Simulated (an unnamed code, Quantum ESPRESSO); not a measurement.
# vacuum gap of 3.5 Å between two Rh(100) faces: ballistic transmission, part 2 of 4

Wanted: the transmission near the Fermi level and the conductance of this junction: vacuum gap of 3.5 Å between two Rh(100) faces.

Quantum ESPRESSO 7.5; plane-wave DFT, PBE, GBRV ultrasoft pseudopotentials; cross-check by the unnamed code with PAW datasets.

So far. Step 2 (Ground state): The run needed 12 iterations to bring the estimated error under 1e-07 Ry; the largest force on any atom, held or free, is 0.56 eV/Å.

## Step 3: Transmission with pwcond.x

Level of this step: transmission by pwcond, lead and junction from one cell; plane-wave DFT, PBE, GBRV ultrasoft pseudopotentials (Quantum ESPRESSO).

prefixt takes both regions from one run: the lead from 0 to bdl, the scattering region from bdl to bds (units of alat). ikind = 1 puts the same lead on both sides. The program's T_tot counts both spins in a run without spin; the tables below give T per spin.

Contents of cond.in:

```
&inputcond
  outdir = './out'
  prefixt = 'scf'
  tran_file = 'cond.dat'
  bdl = 2.8284271247
  bds = 11.8989639811
  ikind = 1
  ewind = 4.0
  epsproj = 1e-05
  nz1 = 7
  energy0 = 0.4
  denergy = -0.4
/
21
  0.00000000 0.00000000 0.01000000
  0.00000000 0.10000000 0.04000000
  0.00000000 0.20000000 0.04000000
  0.00000000 0.30000000 0.04000000
  0.00000000 0.40000000 0.04000000
  0.00000000 0.50000000 0.02000000
  0.10000000 0.10000000 0.04000000
  0.10000000 0.20000000 0.08000000
  0.10000000 0.30000000 0.08000000
  0.10000000 0.40000000 0.08000000
  0.10000000 0.50000000 0.04000000
  0.20000000 0.20000000 0.04000000
  0.20000000 0.30000000 0.08000000
  0.20000000 0.40000000 0.08000000
  0.20000000 0.50000000 0.04000000
  0.30000000 0.30000000 0.04000000
  0.30000000 0.40000000 0.08000000
  0.30000000 0.50000000 0.04000000
  0.40000000 0.40000000 0.04000000
  0.40000000 0.50000000 0.04000000
  0.50000000 0.50000000 0.01000000
3
```

Launch:

```sh
OMP_NUM_THREADS=1 mpirun -n 4 pwcond.x -in cond.in > cond.out
```

Log:

```text
[banner, memory and clock lines left out]
Program PWCOND v.7.5 starts

          URL

     ./out/scf.save/

     IMPORTANT: XC functional enforced from input :
     Exchange-correlation= PBE
                           (   1   4   3   4   0   0   0)
     Any further DFT definition will be discarded
     Please, verify this is what you really want

     negative rho (up, down):  9.348E-01 0.000E+00
     Reading collected, re-writing distributed wavefunctions

===== INPUT FILE containing all the regions =====

     GEOMETRY:

     lattice parameter (alat)  =       5.1178  a.u.
     the volume                =    1594.9867 (a.u.)^3
     the cross section         =      26.1918 (a.u.)^2
     l of the unit cell        =      11.8990 (alat)
     number of atoms/cell      =           16
     number of atomic types    =            1

     crystal axes: (cart. coord. in units of alat)
               a(1) = (  1.0000  0.0000  0.0000 )
               a(2) = (  0.0000  1.0000  0.0000 )
               a(3) = (  0.0000  0.0000 11.8990 )

   Cartesian axes

     site n.     atom                  positions (alat units)
          1        Rh     tau(  1)=(  0.0000  0.0000 11.8990  )
          2        Rh     tau(  2)=(  0.5000  0.5000  0.7071  )
          3        Rh     tau(  3)=(  0.0000  0.0000  1.4142  )
          4        Rh     tau(  4)=(  0.5000  0.5000  2.1213  )
          5        Rh     tau(  5)=(  0.0000  0.0000  2.8284  )
          6        Rh     tau(  6)=(  0.5000  0.5000  3.5355  )
          7        Rh     tau(  7)=(  0.0000  0.0000  4.2426  )
          8        Rh     tau(  8)=(  0.5000  0.5000  4.9497  )
          9        Rh     tau(  9)=(  0.0000  0.0000  6.2421  )
         10        Rh     tau( 10)=(  0.5000  0.5000  6.9492  )
         11        Rh     tau( 11)=(  0.0000  0.0000  7.6563  )
         12        Rh     tau( 12)=(  0.5000  0.5000  8.3634  )
         13        Rh     tau( 13)=(  0.0000  0.0000  9.0705  )
         14        Rh     tau( 14)=(  0.5000  0.5000  9.7776  )
         15        Rh     tau( 15)=(  0.0000  0.0000 10.4848  )
         16        Rh     tau( 16)=(  0.5000  0.5000 11.1919  )

     nr1s                      =           24
     nr2s                      =           24
     nr3s                      =          250
     nr1sx                     =           24
     nr2sx                     =           24
     nr3sx                     =          250
     nr1                       =           24
     nr2                       =           24
     nr3                       =          288
     nr1x                      =           24
     nr2x                      =           24
     nr3x                      =          288

 _______________________________
  Radii of nonlocal spheres:

     type       ibeta     ang. mom.          radius (alat units)
       Rh         1         0                    0.4936
       Rh         2         0                    0.4936
       Rh         3         1                    0.4936
       Rh         4         1                    0.4936
       Rh         5         2                    0.4936
       Rh         6         2                    0.4936
       Rh         7         2                    0.4936
----- General information -----

--- T calc. with identical leads (ikind=1) ---

     nrx                       =           24
     nry                       =           24
     nz1                       =            7

     energy0               =         4.0E-01
     denergy               =        -4.0E-01
     nenergy               =          3
     ecut2d                =         4.0E+01
     ewind                 =         4.0E+00
     epsproj               =         1.0E-05

     number of k_|| points=   21
                       cryst. coord.
        k(    1) = (   0.0000000   0.0000000), wk =   0.0100000
        k(    2) = (   0.0000000   0.1000000), wk =   0.0400000
        k(    3) = (   0.0000000   0.2000000), wk =   0.0400000
        k(    4) = (   0.0000000   0.3000000), wk =   0.0400000
        k(    5) = (   0.0000000   0.4000000), wk =   0.0400000
        k(    6) = (   0.0000000   0.5000000), wk =   0.0200000
        k(    7) = (   0.1000000   0.1000000), wk =   0.0400000
        k(    8) = (   0.1000000   0.2000000), wk =   0.0800000
        k(    9) = (   0.1000000   0.3000000), wk =   0.0800000
        k(   10) = (   0.1000000   0.4000000), wk =   0.0800000
        k(   11) = (   0.1000000   0.5000000), wk =   0.0400000
        k(   12) = (   0.2000000   0.2000000), wk =   0.0400000
        k(   13) = (   0.2000000   0.3000000), wk =   0.0800000
        k(   14) = (   0.2000000   0.4000000), wk =   0.0800000
        k(   15) = (   0.2000000   0.5000000), wk =   0.0400000
        k(   16) = (   0.3000000   0.3000000), wk =   0.0400000
        k(   17) = (   0.3000000   0.4000000), wk =   0.0800000
        k(   18) = (   0.3000000   0.5000000), wk =   0.0400000
        k(   19) = (   0.4000000   0.4000000), wk =   0.0400000
        k(   20) = (   0.4000000   0.5000000), wk =   0.0400000
        k(   21) = (   0.5000000   0.5000000), wk =   0.0100000
----- Information about left/right lead -----

     nocros                   =           23
     noins                    =           69
     norb                     =          115
     norbf                    =          299
     nrz                      =           59

      iorb      type   ibeta   ang. mom.   m       position (alat)
        1        1       1        0        1   taunew(   1)=(  0.0000  0.0000  0.0000)
        2        1       2        0        1   taunew(   2)=(  0.0000  0.0000  0.0000)
        3        1       3        1        1   taunew(   3)=(  0.0000  0.0000  0.0000)
        4        1       3        1        2   taunew(   4)=(  0.0000  0.0000  0.0000)
        5        1       3        1        3   taunew(   5)=(  0.0000  0.0000  0.0000)
        6        1       4        1        1   taunew(   6)=(  0.0000  0.0000  0.0000)
        7        1       4        1        2   taunew(   7)=(  0.0000  0.0000  0.0000)
        8        1       4        1        3   taunew(   8)=(  0.0000  0.0000  0.0000)
        9        1       5        2        1   taunew(   9)=(  0.0000  0.0000  0.0000)
       10        1       5        2        2   taunew(  10)=(  0.0000  0.0000  0.0000)
       11        1       5        2        3   taunew(  11)=(  0.0000  0.0000  0.0000)
       12        1       5        2        4   taunew(  12)=(  0.0000  0.0000  0.0000)
       13        1       5        2        5   taunew(  13)=(  0.0000  0.0000  0.0000)
       14        1       6        2        1   taunew(  14)=(  0.0000  0.0000  0.0000)
[...]
4 -->     4     0.00010     0.99990
   Total T_j, R_j =    0.00010  0.99990

E-Ef(ev), T(x2 spins) =    0.4000000   2.0732244
---  E-Ef =    0.0000000  k =    0.0000000   0.0000000
---  ie =          2  ik =          1
 Nchannels of the left tip =            4
 Right moving states:
   k1(2pi/a)   k2(2pi/a)   E-Ef (eV)
   0.0322823   0.0000000   0.0000000
   0.3903444   0.0000044   0.0000000
   0.4522610  -0.0000020   0.0000000
   0.4522610  -0.0000020   0.0000000
 Left moving states:
   k1(2pi/a)   k2(2pi/a)   E-Ef (eV)
  -0.0322823   0.0000000   0.0000000
  -0.3903444   0.0000044   0.0000000
  -0.4522610  -0.0000020   0.0000000
  -0.4522610  -0.0000020   0.0000000

 to transmit
 Band j to band i transmissions and reflections:
    j         i     |T_ij|^2    |R_ij|^2

    1 -->     1     0.00000     1.00000
    1 -->     2     0.00000     0.00000
    1 -->     3     0.00000     0.00000
    1 -->     4     0.00000     0.00000
   Total T_j, R_j =    0.00000  1.00000

    2 -->     1     0.00000     0.00000
    2 -->     2     0.99996     0.00004
    2 -->     3     0.00000     0.00000
    2 -->     4     0.00000     0.00000
   Total T_j, R_j =    0.99996  0.00004

    3 -->     1     0.00000     0.00000
    3 -->     2     0.00000     0.00000
    3 -->     3     0.01384     0.00006
    3 -->     4     0.00000     0.98610
   Total T_j, R_j =    0.01384  0.98616

    4 -->     1     0.00000     0.00000
    4 -->     2     0.00000     0.00000
    4 -->     3     0.00000     0.98610
    4 -->     4     0.01384     0.00006
   Total T_j, R_j =    0.01384  0.98616

E-Ef(ev), T(x2 spins) =    0.0000000   2.0553011
---  E-Ef =   -0.4000000  k =    0.0000000   0.0000000
---  ie =          3  ik =          1
 Nchannels of the left tip =            4
 Right moving states:
   k1(2pi/a)   k2(2pi/a)   E-Ef (eV)
  -0.2307735   0.0000000  -0.4000000
   0.3215435  -0.0000020  -0.4000000
   0.3215435  -0.0000020  -0.4000000
   0.3296493   0.0000047  -0.4000000
 Left moving states:
   k1(2pi/a)   k2(2pi/a)   E-Ef (eV)
   0.2307735   0.0000000  -0.4000000
  -0.3215435  -0.0000020  -0.4000000
  -0.3215435  -0.0000020  -0.4000000
  -0.3296493   0.0000047  -0.4000000

 to transmit
 Band j to band i transmissions and reflections:
    j         i     |T_ij|^2    |R_ij|^2

    1 -->     1     0.00001     0.99999
    1 -->     2     0.00000     0.00000
    1 -->     3     0.00000     0.00000
    1 -->     4     0.00000     0.00000
   Total T_j, R_j =    0.00001  0.99999

    2 -->     1     0.00000     0.00000
    2 -->     2     0.00814     0.00005
    2 -->     3     0.00000     0.99180
    2 -->     4     0.00000     0.00000
   Total T_j, R_j =    0.00814  0.99186

    3 -->     1     0.00000     0.00000
    3 -->     2     0.00000     0.99180
    3 -->     3     0.00814     0.00005
    3 -->     4     0.00000     0.00000
   Total T_j, R_j =    0.00814  0.99186

    4 -->     1     0.00000     0.00000
    4 -->     2     0.00000     0.00000
    4 -->     3     0.00000     0.00000
    4 -->     4     0.99935     0.00065
   Total T_j, R_j =    0.99935  0.00065

E-Ef(ev), T(x2 spins) =   -0.4000000   2.0312905
 ngper, shell number =           87          45
 ngper, n2d =           87          56
[... further energies and points left out ...]
---  E-Ef =    0.4000000  k =    0.5000000   0.5000000
---  ie =          1  ik =         21
 Nchannels of the left tip =            4
 Right moving states:
   k1(2pi/a)   k2(2pi/a)   E-Ef (eV)
  -0.1908853  -0.0000026   0.4000000
  -0.1908853  -0.0000026   0.4000000
  -0.2250048   0.0000042   0.4000000
  -0.2860268  -0.0000000   0.4000000
 Left moving states:
   k1(2pi/a)   k2(2pi/a)   E-Ef (eV)
   0.1908853  -0.0000026   0.4000000
   0.1908853  -0.0000026   0.4000000
   0.2250048   0.0000042   0.4000000
   0.2860268  -0.0000000   0.4000000

 to transmit
 Band j to band i transmissions and reflections:
    j         i     |T_ij|^2    |R_ij|^2

    1 -->     1     0.05282     0.01002
    1 -->     2     0.00000     0.93716
    1 -->     3     0.00000     0.00000
    1 -->     4     0.00000     0.00000
   Total T_j, R_j =    0.05282  0.94718

    2 -->     1     0.00000     0.93716
    2 -->     2     0.05282     0.01002
    2 -->     3     0.00000     0.00000
    2 -->     4     0.00000     0.00000
   Total T_j, R_j =    0.05282  0.94718

    3 -->     1     0.00000     0.00000
    3 -->     2     0.00000     0.00000
    3 -->     3     0.06590     0.93410
    3 -->     4     0.00000     0.00000
   Total T_j, R_j =    0.06590  0.93410

    4 -->     1     0.00000     0.00000
    4 -->     2     0.00000     0.00000
    4 -->     3     0.00000     0.00000
    4 -->     4     0.08790     0.91210
   Total T_j, R_j =    0.08790  0.91210

E-Ef(ev), T(x2 spins) =    0.4000000   0.5188827
---  E-Ef =    0.0000000  k =    0.5000000   0.5000000
---  ie =          2  ik =         21
 Nchannels of the left tip =            4
 Right moving states:
   k1(2pi/a)   k2(2pi/a)   E-Ef (eV)
  -0.2684692  -0.0000026   0.0000000
  -0.2684692  -0.0000026   0.0000000
  -0.4294479   0.0000041   0.0000000
  -0.4710103  -0.0000000   0.0000000
 Left moving states:
   k1(2pi/a)   k2(2pi/a)   E-Ef (eV)
   0.2684692  -0.0000026   0.0000000
   0.2684692  -0.0000026   0.0000000
   0.4294479   0.0000041   0.0000000
   0.4710103  -0.0000000   0.0000000

 to transmit
 Band j to band i transmissions and reflections:
    j         i     |T_ij|^2    |R_ij|^2

    1 -->     1     0.05784     0.00986
    1 -->     2     0.00000     0.93230
    1 -->     3     0.00000     0.00000
    1 -->     4     0.00000     0.00000
   Total T_j, R_j =    0.05784  0.94216

    2 -->     1     0.00000     0.93230
    2 -->     2     0.05784     0.00986
    2 -->     3     0.00000     0.00000
    2 -->     4     0.00000     0.00000
   Total T_j, R_j =    0.05784  0.94216

    3 -->     1     0.00000     0.00000
    3 -->     2     0.00000     0.00000
    3 -->     3     0.08006     0.91994
    3 -->     4     0.00000     0.00000
   Total T_j, R_j =    0.08006  0.91994

    4 -->     1     0.00000     0.00000
    4 -->     2     0.00000     0.00000
    4 -->     3     0.00000     0.00000
    4 -->     4     0.07441     0.92559
   Total T_j, R_j =    0.07441  0.92559

E-Ef(ev), T(x2 spins) =    0.0000000   0.5402993
---  E-Ef =   -0.4000000  k =    0.5000000   0.5000000
---  ie =          3  ik =         21
 Nchannels of the left tip =            4
 Right moving states:
   k1(2pi/a)   k2(2pi/a)   E-Ef (eV)
  -0.3418705  -0.0000026  -0.4000000
  -0.3418705  -0.0000026  -0.4000000
   0.3745904  -0.0000000  -0.4000000
   0.4152547   0.0000040  -0.4000000
 Left moving states:
   k1(2pi/a)   k2(2pi/a)   E-Ef (eV)
   0.3418705  -0.0000026  -0.4000000
   0.3418705  -0.0000026  -0.4000000
  -0.3745904  -0.0000000  -0.4000000
  -0.4152547   0.0000040  -0.4000000

 to transmit
 Band j to band i transmissions and reflections:
    j         i     |T_ij|^2    |R_ij|^2

    1 -->     1     0.05522     0.00896
    1 -->     2     0.00000     0.93582
    1 -->     3     0.00000     0.00000
    1 -->     4     0.00000     0.00000
   Total T_j, R_j =    0.05522  0.94478

    2 -->     1     0.00000     0.93582
    2 -->     2     0.05522     0.00896
    2 -->     3     0.00000     0.00000
    2 -->     4     0.00000     0.00000
   Total T_j, R_j =    0.05522  0.94478

    3 -->     1     0.00000     0.00000
    3 -->     2     0.00000     0.00000
    3 -->     3     0.04416     0.95584
    3 -->     4     0.00000     0.00000
   Total T_j, R_j =    0.04416  0.95584

    4 -->     1     0.00000     0.00000
    4 -->     2     0.00000     0.00000
    4 -->     3     0.00000     0.00000
    4 -->     4     0.05260     0.94740
   Total T_j, R_j =    0.05260  0.94740

E-Ef(ev), T(x2 spins) =   -0.4000000   0.4144165
   T_tot     0.40000      0.12126E+01
   T_tot     0.00000      0.11217E+01
   T_tot    -0.40000      0.87679E+00

Note: The following floating-point exceptions are signalling: IEEE_UNDERFLOW_FLAG
Note: The following floating-point exceptions are signalling: IEEE_UNDERFLOW_FLAG
Note: The following floating-point exceptions are signalling: IEEE_UNDERFLOW_FLAG
Note: The following floating-point exceptions are signalling: IEEE_UNDERFLOW_FLAG
```

The run finished, but its numbers are not taken as the system's. The fault: channel counts that differ from the second code's on over 12 % of the mesh's weight.

(Continued in part 3 of 4.)

[Logs are printed without paths, hosts, clocks, repeated set-up lines and the standing remarks that a program may print on its own settings, such as how far it seeks lower states.]

[Hosts, paths, dates, database ids (printed as entryN), source tags and the programs' standing remarks are cut or masked in the printed files.]

[Maps of the electrostatic potential energy from the unnamed code leave out the sawtooth potential of an applied field or a dipole correction, so their vacuum need not be flat; planar profiles and work functions include it.]
